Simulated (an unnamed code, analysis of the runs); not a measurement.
# Scatterers in a linear Co chain, part 3 of 6

Wanted: T(E), conductance and thermopower of the chain with each of a few defects.

unnamed code; DFT RPBE, plane waves, PAW; relaxation of a chain's period (the session's first sound run).

So far, conductance of the lead as this run defines it (G₀): step 3 (bands of the perfect wire) 2.50.

## Step 5: The open system, 15 atoms, defect Li placed at the side, bridge site

This step: DFT RPBE, plane waves, PAW; transmission of a junction in a chain (unnamed code).

The cell is now read as a scatterer between two semi-infinite leads, named by two sites one period apart. The scattering states in its self-consistent potential are matched to the leads' states at each energy. One point across is taken, as for a wire in vacuum.

input.yaml reads:

```yaml
crystal:
  lattice:
    - [7.5, 0.0, 0.0]
    - [0.0, 7.5, 0.0]
    - [0.0, 0.0, 31.6649639327]
  atoms:
    - { symbol: Co, position: [0.5, 0.5, 0.0], spin: 2.1 }
    - { symbol: Co, position: [0.5, 0.5, 0.071428571], spin: 2.1 }
    - { symbol: Co, position: [0.5, 0.5, 0.142857143], spin: 2.1 }
    - { symbol: Co, position: [0.5, 0.5, 0.214285714], spin: 2.1 }
    - { symbol: Co, position: [0.5, 0.5179440934, 0.2914268226], spin: 2.12 }
    - { symbol: Co, position: [0.5, 0.5042282483, 0.3608593666], spin: 2.11 }
    - { symbol: Co, position: [0.5, 0.5045510193, 0.4401507084], spin: 2.05 }
    - { symbol: Co, position: [0.5, 0.4275914895, 0.5086054643], spin: 1.97 }
    - { symbol: Co, position: [0.5, 0.4103779944, 0.5823604111], spin: 1.87 }
    - { symbol: Co, position: [0.5, 0.5741571511, 0.6404289207], spin: 1.97 }
    - { symbol: Co, position: [0.5, 0.5049417721, 0.7108075908], spin: 2.07 }
    - { symbol: Co, position: [0.5, 0.5, 0.785714286], spin: 2.1 }
    - { symbol: Co, position: [0.5, 0.5, 0.857142857], spin: 2.1 }
    - { symbol: Co, position: [0.5, 0.5, 0.928571429], spin: 2.1 }
    - { symbol: Li, position: [0.5, 0.7135376194, 0.5520566856] }
magnetization:
  spin_polarized: true
kpoints:
  mp_grid: { grid: [1, 1, 4] }
scf:
  occupations: { method: fermi_dirac, width: 0.05 }
hamiltonian:
  xc: rpbe
output:
  transmission:
    e_range: [-2, 2]
    de: 0.035
    kmesh: [1, 1]
    reduced_basis: true
    leads: [[13, 0]]
  dos: { projected: true, e_range: [-4, 3] }
  write_potential: true
  write_density: true
  volumetric_format: npy
  elf: true
```

Started as:

```sh
$ dft run input.yaml --threads 4 --pin off --max-ram 8192MiB --backend cpu --events-out ev --progress --plain --runs-dir out
```

Numbers of over 12 decimals in the logs are rounded to 6 here.

What it wrote:

```text
[...]
Crystal: 15 atoms, lattice volume = 1781.154 Å³
Basis set: ecut = 420 eV, 34801 PW (Γ)
Bands: 162, of which v1, the nominal top of the filled ones, is band 121 counted from 1 (120 counted from 0)
Symmetry: 2 space group operations
[...]
k-points: 3 of 4 (time reversal used)
[...]
Starting moments: Σ|m| = 28.86 μB on 14 of 15 sites
[...]
SCF iter   1: F=—  HF=-71987.953188 eV  |F-HF|=—  |Δ(HF+E_count)|=         —  Δρ=3.30e-2 (↑3.30e-2 ↓9.58e-3)  dr2=2.55e1  dr2_m=4.62e0  M=32.348 μB ∫|m|=32.753 μB  β_m=0.30  ethr=3.10e-3  ⟨swp⟩=8.2  Hψ=4370  notcnv=0  defer=35
[...]
SCF iter  23: F=-72002.401185 eV  HF=-72002.401185 eV  |F-HF|=3.55e-8  |Δ(HF+E_count)|=   3.84e-9  Δρ=1.45e-6 (↑4.18e-7 ↓1.45e-6)  dr2=4.00e-8  dr2_m=6.31e-9  M=30.908 μB ∫|m|=32.111 μB  ethr=9.23e-12  ⟨swp⟩=12.2  Hψ=5030  notcnv=0
SCF 1 converged in 23 iterations: F = -72002.401185 eV  dr2 = 4.00e-8
[...]
transmission: 80 of 480 steps passed
transmission: 120 of 480 steps passed
[...]
transmission: 480 of 480 steps passed
Symmetry: 1 space group operations
[...]
SCF iter   4: F=—  HF=-72002.398246 eV  |F-HF|=—  |Δ(HF+E_count)|=   3.40e-4  Δρ=2.61e-4 (↑3.80e-5 ↓2.61e-4)  dr2=2.46e-3  dr2_m=2.31e-4  M=30.903 μB ∫|m|=32.107 μB  ethr=4.15e-7  ⟨swp⟩=1.0  Hψ=2741  notcnv=0
[...]
WARN: The output density's exchange-correlation potential varies sharply where the density is thin. Do not read a vacuum level from v_tot or v_xc, or from such a field of the output density. On a cell that repeats whose density bears no net charge and no dipole along the vacuum's axis use v_es (v_loc + v_h of the components); under efield.dipole_correction with no amplitude use v_es + v_field, which holds any externa [...]
SCF converged after 23 iterations
Magnetization: 30.9084 μB (135.9542 up, 105.0458 down)
Absolute magnetization: 32.1126 μB (∫|ρ↑−ρ↓|, with the PAW one-centre terms)
[...]
Per-site moments (μB) at R_I (Å): [(2.093996, 0.932986), (2.103356, 0.932986), (2.105417, 0.932986), (2.106621, 0.932986), (2.121764, 0.907906), (2.101752, 0.907906), (2.081419, 0.925299), (1.983608, 0.925299), (1.891061, 0.912155), (1.989068, 0.912155), (2.082467, 0.943883), (2.092248, 0.932986), (2.115651, 0.932986), (2.089220, 0.932986), (-0.045062, 1.018003)]
Free energy (F): -72002.401185 eV
[...]
Internal energy: -72002.276619 eV  (E = F + TS)
E sigma→0 (E₀):  -72002.338902 eV
Entropy (-TS):   -0.124565 eV (-8.304 meV/atom)
Fermi energy:    -1.975319 eV
[...]
--- Band table (eV; the first three rows and the last of 6) ---
  k-point 0 ↑: bands = [... 117 lower, -3.6483, -3.6325, -3.6278, -3.6182, -3.5745, -3.5332, -3.5116, -3.4653, ... 37 higher]
  k-point 1 ↑: bands = [... 117 lower, -3.6600, -3.6484, -3.6323, -3.6320, -3.5897, -3.5576, -3.5163, -3.4527, ... 37 higher]
  k-point 2 ↑: bands = [... 117 lower, -3.6676, -3.6608, -3.6487, -3.6323, -3.5911, -3.5496, -3.5027, -3.4531, ... 37 higher]
  k-point 2 ↓: bands = [... 117 lower, -1.3366, -1.3330, -1.2925, -1.2908, -1.2565, -1.2442, -1.2313, -1.2234, ... 37 higher]
--- Transmission ---
  basis      : 497 plane waves across, 40 finite elements along
  points     : 1, standing for a mesh of 1 x 1
  unconverged: the k-mesh may be too coarse, since an axis without vacuum has one point: set a kmesh with more there, and mesh_tolerance
[...]
crystal 0  : Co1, at the sites [13, 0], period 2.2618 Å, over 15.83 Å; its Hamiltonian steps by up to 40.3 meV: too much for a lead, lay more layers or, if its atoms are ordered, name the step of that order
[...]
filled         : 16.0 meV under the level at which it is neutral
    channels       : 1.000000e0 up, 4.000000e0 down
[...]
junction   : crystal 0 to crystal 0, 0.44 to 29.84 Å
    transmission   : 9.092807e-1 up, 1.252305e0 down
    error estimate : 3.664116e-5 up, 1.326182e-4 down from the reduction of the transverse basis, at the most 3.594279e-3 at 0.765000 eV
    conductance    : 1.5272e14 S/m² at 300 K (1.5425e14 on every other energy)
    error estimate : 1.0 % from the energy spacing and 0.0 % from band edges of the leads and from resonances (wavevectors taken as independent; lower de), 0.0 % from the reduction of the transverse basis, 7.4 % from the steps of its leads' Hamiltonians or their offsets (lay more layers), 3.5 % from the distance to neutral
    resistance     : 1.2146e-3 Ω µm² beyond half of each lead's own
```

Run time: 14 min. Hardware: 4 threads of Intel Xeon Platinum 8259CL at 2.50GHz (Skylake/Cascade Lake), shared host; peak memory 5.7 GiB.

Numbers from this step:

* energy at zero smearing: -72002.3389 eV
* total moment: 30.91 μB
* absolute moment: 32.11 μB
* transmission at the energy nearest the Fermi level, spin up: 0.9093
* transmission at the energy nearest the Fermi level, spin down: 1.252
* step of the lead's Hamiltonian: 40.3 meV
* conductance of the junction: 1.109 G₀

The transmission by energy, zero at the Fermi level:

| energy (eV) | spin up | spin down |
| --- | --- | --- |
| -2.000 | 2.05 | 0.750 |
| -1.930 | 2.25 | 0.754 |
| -1.895 | 2.08 | 0.757 |
| -1.825 | 2.16 | 0.764 |
| -1.790 | 1.78 | 0.766 |
| -1.685 | 2.33 | 0.742 |
| -1.650 | 2.92 | 0.683 |
| -1.615 | 2.90 | 0.432 |
| -1.510 | 2.56 | 0.858 |
| -1.405 | 1.92 | 1.01 |
| -1.300 | 0.813 | 1.25 |
| -1.195 | 0.815 | 1.45 |
| -1.090 | 0.974 | 1.52 |
| -0.985 | 0.994 | 0.621 |
| -0.915 | 0.996 | 0.344 |
| -0.810 | 0.996 | 1.40 |
| -0.705 | 0.995 | 0.948 |
| -0.600 | 0.989 | 1.23 |
| -0.495 | 0.978 | 1.24 |
| -0.390 | 0.963 | 1.48 |
| -0.285 | 0.946 | 1.24 |
| -0.215 | 0.935 | 1.11 |
| -0.110 | 0.921 | 0.954 |
| -0.005 | 0.909 | 1.25 |
| 0.100 | 0.901 | 1.76 |
| 0.205 | 0.896 | 1.86 |
| 0.310 | 0.890 | 1.82 |
| 0.415 | 0.880 | 1.74 |
| 0.485 | 0.868 | 2.34 |
| 0.590 | 0.838 | 1.95 |
| 0.695 | 0.783 | 1.64 |
| 0.730 | 0.756 | 2.36 |
| 0.800 | 0.685 | 1.53 |
| 0.905 | 0.510 | 0.839 |
| 1.010 | 0.227 | 0.737 |
| 1.115 | 0.00132 | 0.666 |
| 1.185 | 0.0925 | 0.523 |
| 1.290 | 0.433 | 0.270 |
| 1.395 | 0.669 | 0.00530 |
| 1.500 | 0.783 | 0.467 |
| 1.605 | 0.827 | 0.763 |
| 1.640 | 0.830 | 0.805 |
| 1.710 | 0.813 | 0.855 |
| 1.815 | 0.427 | 0.885 |
| 1.885 | 0.945 | 0.893 |

The open channels of the lead by energy, zero at the Fermi level:

| energy (eV) | spin up | spin down |
| --- | --- | --- |
| -2.000 | 4 | 1 |
| -1.790 | 5 | 1 |
| -1.615 | 5 | 1 |
| -1.405 | 4 | 3 |
| -1.195 | 4 | 3 |
| -0.985 | 1 | 3 |
| -0.810 | 1 | 4 |
| -0.600 | 1 | 5 |
| -0.390 | 1 | 5 |
| -0.215 | 1 | 5 |
| -0.005 | 1 | 4 |
| 0.205 | 1 | 4 |
| 0.415 | 1 | 5 |
| 0.590 | 1 | 5 |
| 0.800 | 1 | 5 |
| 1.010 | 1 | 5 |
| 1.185 | 1 | 1 |
| 1.395 | 1 | 1 |
| 1.605 | 1 | 1 |
| 1.815 | 1 | 1 |

Projected DOS an atom over height of the atomic layer and energy from the Fermi level. Layers: Co Co Co Co Co Co Co Co Li Co Co Co Co Co Co (hydrogen named only where alone); broadened by a Gaussian of 0.15 eV, since few k-points sample the long cell.

Ten even steps from '0' (0.02 states/eV) to '9' (4.24 states/eV), each cell a mean:
```
000000001100000
332211001112223
887845520347878
557588750566665
223244460553232
222222330332222
312212220232322
654623420335545
798888840559898
455466670555455
555455460665555
878766680997788
999978880899999
666699980666666
333445540544433
332422320434323
766733550757756
678699990577787
455386560453454
222122120221122
000000010221000
000010000111000
```
Columns: height of the atomic layer (Å) from 0 to 29.4 (not evenly spaced); rows upwards: energy from the Fermi level (eV) from -3.98 to 1.47.

Spin density in the cb plane at fractional x = 0.500, with atoms of Co and Li within 0.2 Å of it.

Ten even steps from '0' (0.0 e/Å³) to '9' (6.9 e/Å³), each cell a mean:
```
00000000000000000000000000000000000000000000
00000000000000000000000000000000000000000000
00000000000000000000000000000000000000000000
00000000000000000000000000000000000000000000
00000000000000000000000000000000000000000000
00000000000000000000000000000000000000000000
00000000000000000000000000000000000000000000
00000000000000000000000000000003400000000000
14200001100001210000000000000006710001200000
39400029400003940000000000000001100005910001
13100013200001420001520000220000000002410000
00000000000000000002730001661000000000000000
00000000000000000000100000220000000000000000
00000000000000000000000000000000000000000000
00000000000000000000000000000000000000000000
00000000000000000000000000000000000000000000
00000000000000000000000000000000000000000000
00000000000000000000000000000000000000000000
00000000000000000000000000000000000000000000
00000000000000000000000000000000000000000000
```
Columns run along c (16.0 Å, from fractional 0.28 to 0.78 of the cell), rows up along b (7.5 Å). Atoms in or near the plane, at fractional coordinates: Co at (0.29, 0.52), Co at (0.36, 0.50), Co at (0.44, 0.50), Co at (0.51, 0.43), Co at (0.58, 0.41), Co at (0.64, 0.57), Co at (0.71, 0.50), Li at (0.55, 0.71).

ELF in the cb plane at fractional x = 0.500, with atoms of Co and Li within 0.2 Å of it. It is the smooth field of the valence electrons, not physical close to the nuclei.

Ten even steps from '0' (0.03 × 1e-1) to '9' (9.92 × 1e-1), each cell a mean:
```
00000000000000000000000000000000000000000000
00000000000000000000100000023322110000000000
00000110000000000012200000045443211000000000
00111221111111000124400231036543221111000111
11122332221211111235401895035433211222111222
11123332222221111246511997035322211332112333
10123322223321101345630462154224421331012332
12113223222311111244452111353138842221112322
58622247522214642232234443233249952225632223
79832279832227982222432431122225632238962226
46422258622225862226972223673222222227841225
11123223322311222227982224994133233212211322
10124322223310123224642213773123333210112322
11134332223211124212222321221112222110123332
11123322222111123222223321110011111100112222
00112221111000122222223321110000000000011111
00001111000000011112222221110000000000000011
00000000000000000011111111000000000000000000
00000000000000000000110000000000000000000000
00000000000000000000000000000000000000000000
```
Columns run along c (16.0 Å, from fractional 0.28 to 0.78 of the cell), rows up along b (7.5 Å). Atoms in or near the plane, at fractional coordinates: Co at (0.29, 0.52), Co at (0.36, 0.50), Co at (0.44, 0.50), Co at (0.51, 0.43), Co at (0.58, 0.41), Co at (0.64, 0.57), Co at (0.71, 0.50), Li at (0.55, 0.71).

Electrostatic potential energy in the cb plane at fractional x = 0.500, with atoms of Co and Li within 0.2 Å of it. With pseudopotentials it is smooth inside the atoms' cores, unlike the true potential.

Values in eV, 11 rows by 16 columns, each cell a mean:
```
  2   2   2   2   2   2   1   0  -1  -1   1   1   2   2   2   2
  2   2   2   2   2   2   1  -1  -5  -4   0   1   2   2   2   2
  1   2   2   2   2   1   1  -2 -22 -14  -1  -1   0   2   2   2
 -6  -1  -2  -1  -1  -3   1  -1 -21 -13  -3 -27  -9  -2  -1   0
-47 -14 -35 -18 -15 -38  -4  -6  -4  -4  -8 -57 -25 -31 -24 -14
-56 -20 -53 -30 -26 -55 -16 -46 -10 -32 -21 -31 -12 -47 -37 -27
-15  -4 -18  -8  -7 -20 -16 -56 -15 -51 -33  -1   0 -16 -12  -8
  1   1   0   1   1   0  -2 -15  -3 -20 -11   1   2   0   1   1
  2   2   2   2   2   2   1   0   1  -1   0   1   2   2   2   2
  2   2   2   2   2   2   2   1   1   1   1   2   2   2   2   2
  2   2   2   2   2   2   1   1   0   0   1   2   2   2   2   2
```
Columns run along c (16.0 Å, from fractional 0.28 to 0.78 of the cell; values clipped at the 3rd and 97th percentile), rows up along b (7.5 Å). Atoms in or near the plane, at fractional coordinates: Co at (0.29, 0.52), Co at (0.36, 0.50), Co at (0.44, 0.50), Co at (0.51, 0.43), Co at (0.58, 0.41), Co at (0.64, 0.57), Co at (0.71, 0.50), Li at (0.55, 0.71).

By hand: the program gives 1.5272 × 10^14 S/m² over the cell's cross-section of 56.25 Å² = 5.625 × 10^-19 m², so one cell conducts 8.590 × 10^-5 S. Divided by G0 = 2e²/h = 7.748 × 10^-5 S this is 1.11 G0, a resistance of 11.6 kΩ.

The conductance is 1.11 G₀, with 1 spin-up and 4 spin-down channels open in the lead. The lead's Hamiltonian steps by 40.3 meV, which the program calls too much for a lead. The largest term of the program's error estimate is 7 %.

## Step 6: Conductance and thermopower from T(E), 15 atoms

This step: Landauer integrals over the computed T(E), interpolated linearly between its energies (analysis of the runs above).

Conductance and thermopower are moments of T(E) over the thermal window; sliding the window along E stands for a gate that leaves T(E) rigid.

Numbers from this step:

| Quantity | Value |
| --- | --- |
| conductance at 300 K, interpolated from T(E) | 1.109 G₀ |
| thermopower at 300 K | -14.77 μV/K |
| Lorenz number over L0 | 1.000 |
| spin polarisation of the transmission | -17.17 % |

T(E) held rigid; rough near sharp steps of T(E). The conductance at 300 K by shift of the leads' level:

| shift of the leads' level (eV) | conductance at 300 K (G₀) |
| --- | --- |
| -1.6 | 1.68 |
| -1.4 | 1.25 |
| -1.2 | 1.17 |
| -1.0 | 0.880 |
| -0.8 | 1.16 |
| -0.6 | 1.10 |
| -0.4 | 1.19 |
| -0.2 | 0.877 |
| 0.0 | 1.11 |
| 0.2 | 1.37 |
| 0.4 | 1.38 |
| 0.6 | 1.40 |
| 0.8 | 1.09 |
| 1.0 | 0.503 |
| 1.2 | 0.323 |
| 1.4 | 0.384 |
| 1.6 | 0.776 |

T(E) held rigid; rough near sharp steps of T(E). Table of thermopower at 300 K by shift of the leads' level:

| shift of the leads' level (eV) | thermopower at 300 K (μV/K) |
| --- | --- |
| -1.65 | -8.76 |
| -1.55 | 3.38 |
| -1.40 | 15.5 |
| -1.30 | 0.524 |
| -1.20 | -10.5 |
| -1.10 | 12.9 |
| -0.95 | 9.37 |
| -0.85 | -29.0 |
| -0.75 | 6.58 |
| -0.65 | -1.91 |
| -0.50 | -2.65 |
| -0.40 | -0.00642 |
| -0.30 | 9.54 |
| -0.15 | -7.45 |
| -0.05 | -12.6 |
| 0.05 | -12.0 |
| 0.15 | -3.12 |
| 0.30 | 0.909 |
| 0.40 | -7.52 |
| 0.50 | 1.61 |
| 0.65 | 4.18 |
| 0.75 | 14.1 |
| 0.85 | 32.5 |
| 0.95 | 24.8 |
| 1.10 | 20.8 |
| 1.20 | -3.88 |
| 1.30 | -0.852 |
| 1.40 | -27.1 |
| 1.55 | -17.1 |
| 1.65 | -3.91 |

The two levels move by half the bias each and T(E) is held rigid. The current from the zero-bias T(E) by bias:

| bias (V) | current from the zero-bias T(E) (μA) |
| --- | --- |
| 0.000 | 0 |
| 0.100 | 8.61 |
| 0.200 | 17.3 |
| 0.300 | 25.9 |
| 0.400 | 34.5 |
| 0.500 | 43.4 |
| 0.600 | 52.8 |
| 0.700 | 62.5 |
| 0.800 | 72.3 |
| 0.900 | 82.4 |
| 1.000 | 92.7 |
| 1.100 | 103 |
| 1.200 | 113 |
| 1.300 | 122 |
| 1.400 | 131 |
| 1.500 | 141 |
| 1.600 | 150 |
| 1.700 | 158 |
| 1.800 | 164 |
| 1.900 | 170 |
| 2.000 | 175 |

By hand, Mott's formula: S = −(π²k²T/3e) d ln T/dE, and π²k²T/3e = 7.33 μV/K × eV at 300 K. The computed T is 1.91 at -0.075 eV and 2.57 at +0.065 eV (both spins added), so d ln T/dE ≈ 2.12 per eV and S ≈ -15.5 μV/K, against -14.8 from the integrals.

The thermopower is -14.8 μV/K. The Lorenz ratio is 1.00, where the Wiedemann-Franz law gives 1. Moving the level by up to 0.1 eV either way gives -15 to -7.0 μV/K.

[end of part 3 of 6]

[Logs are printed without paths, hosts, clocks, repeated set-up lines and the standing remarks that a program may print on its own settings, such as how far it seeks lower states.]

[Hosts, paths, dates, database ids (printed as entryN), source tags and the programs' standing remarks are cut or masked in the printed files.]
